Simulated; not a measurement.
# The potential step between two gates: 2H-MoS2 bilayer, 2H (AA')

Two oppositely charged gates put a neutral stack in a displacement field D. The voltage between them is D/ε₀ times an electrical distance, shorter than the real one because the stack screens.

How it was computed: unnamed code, plane waves with PAW datasets (the program's set soft_2), PBE-D3(BJ); isolated slab, charged sheets 5 Å from the outer atoms behind model barriers, atoms held. Voltages count from the uncharged case.

```tsv
run	D/ε₀ (V/nm)	step in an electron's potential, upper less lower gate (eV)
run 1	−3.619	−3.228
run 2	−1.810	−1.614
run 3	0.000	0.000
run 4	1.810	1.615
run 5	3.619	3.228
run 6	5.428	?
```

Q: Estimate the withheld value from the rows shown.

A least-squares line through the 5 rows shown has slope 0.8920 and intercept 0.0002; no row lies more than 0.001 eV off it. The size of the slope, 0.892 nm, is the electrical distance; the sheets are 1.919 nm apart, and screening reaches beyond the outer atoms. At 5.428 it gives 0.8920 × 5.428 + 0.0002 = 4.842 eV, beyond the rows fitted. Rounding and scatter of the rows alone allow about ±0.001 eV there.

The run itself gives 4.839 eV: a miss of −0.003 eV, or 0.1 % of the value. Screening stays linear to within 1 % over this range.

**Limits.** The gates are model sheets, not atoms.

Wall times in the study that this comes from, which may hold more runs than are used here (PBE-D3(BJ), MoS2, 6 atoms, cutoff 420 eV), all on 4 threads of Intel Xeon 6975P-C (Granite Rapids), shared host:

| run | k-mesh | runs | wall time |
| --- | --- | --- | --- |
| cell relaxation | 12×12×1 | 1 | 31 s |
| SCF, bands and DOS | 30×30×1 | 3 | 38 to 52 s each |
| SCF and bands | 30×30×1 | 3 | 42 to 44 s each |

[Logs are printed without paths, hosts, clocks, repeated set-up lines and the standing remarks that a program may print on its own settings, such as how far it seeks lower states.]
